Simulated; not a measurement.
Records of electronic-structure calculations.

## H2Pb (model cell, started as CdI2 type): phonons and vibrational spectra

Symmetry: P-3m1, No. 164, trigonal system. Conventional cell: a = 3.726 Å, b = 3.726 Å, c = 3.530 Å, α = 90.00°, β = 90.00°, γ = 120.00°. Nearest to Pb lie 6 H at 2.30 Å. H has 3 Pb at 2.30 Å nearest. Farther neighbours are not listed.

```xyz
3
Lattice="3.7264 0.0000 0.0000 -1.8632 3.2271 0.0000 0.0000 0.0000 3.5297" Properties=species:S:1:pos:R:3 pbc="T T T"
Pb    0.0000    0.0000    0.0000
H     0.0000    2.1514    0.8105
H     1.8632    1.0757    2.7192
```

```yaml
method: DFT r2SCAN, scalar-relativistic, plane waves, PAW
program: unnamed code
settings_of_one_run: cutoff 500 eV, 12×12×12 k-mesh, 1×1×2 q-mesh, Methfessel-Paxton occupations, smearing width 0.15 eV
cost: 5 runs, 27 min in all on 4 threads of Arm Neoverse N1, shared host (the runs of this entry)
notes: The structure was built from a prototype and need not be the compound’s stable phase. The program’s warnings: eigensolver not converged and vibrations at or below zero. The q mesh is too sparse to interpolate, so only the solved wavevectors are given. With no gap, or one that is small against the smearing, the frequencies hang on the k mesh and the smearing, most of all near Kohn anomalies. Spin-orbit coupling is left out, which can matter for the heavy elements here. A phonon run warned that its eigensolver left some bands unconverged in a pass. The starting cell was built on a prototype and not taken from a measurement, so the phase need not exist. These are harmonic frequencies at zero temperature: anharmonic shifts, linewidths and thermal expansion are left out.
space_group_after_relaxation_within_0p01_a: P-3m1
volume_per_atom: 14.1 Å³
electronic_character: no gap on this mesh
highest_optical_mode_at_the_zone_centre_no_lo_to_term: 870 cm⁻¹
lowest_optical_zone_centre_mode: -310 cm⁻¹
lowest_mode_on_the_q_mesh_acoustic_modes_at_gamma_apart: -310 cm⁻¹
imaginary_modes_on_the_1x1x2_q_mesh: yes
```

Modes are clearly imaginary (beyond 10i cm⁻¹) at 2 of the 2 irreducible wavevectors, most at Γ (310.3i cm⁻¹), so this structure is not a minimum of the energy. The optical modes at Γ span -310 to 870 cm⁻¹ (negative means imaginary).

[Logs are printed without paths, hosts, clocks, repeated set-up lines and the standing remarks that a program may print on its own settings, such as how far it seeks lower states.]

[Hosts, paths, dates, database ids (printed as entryN), source tags and the programs' standing remarks are cut or masked in the printed files.]
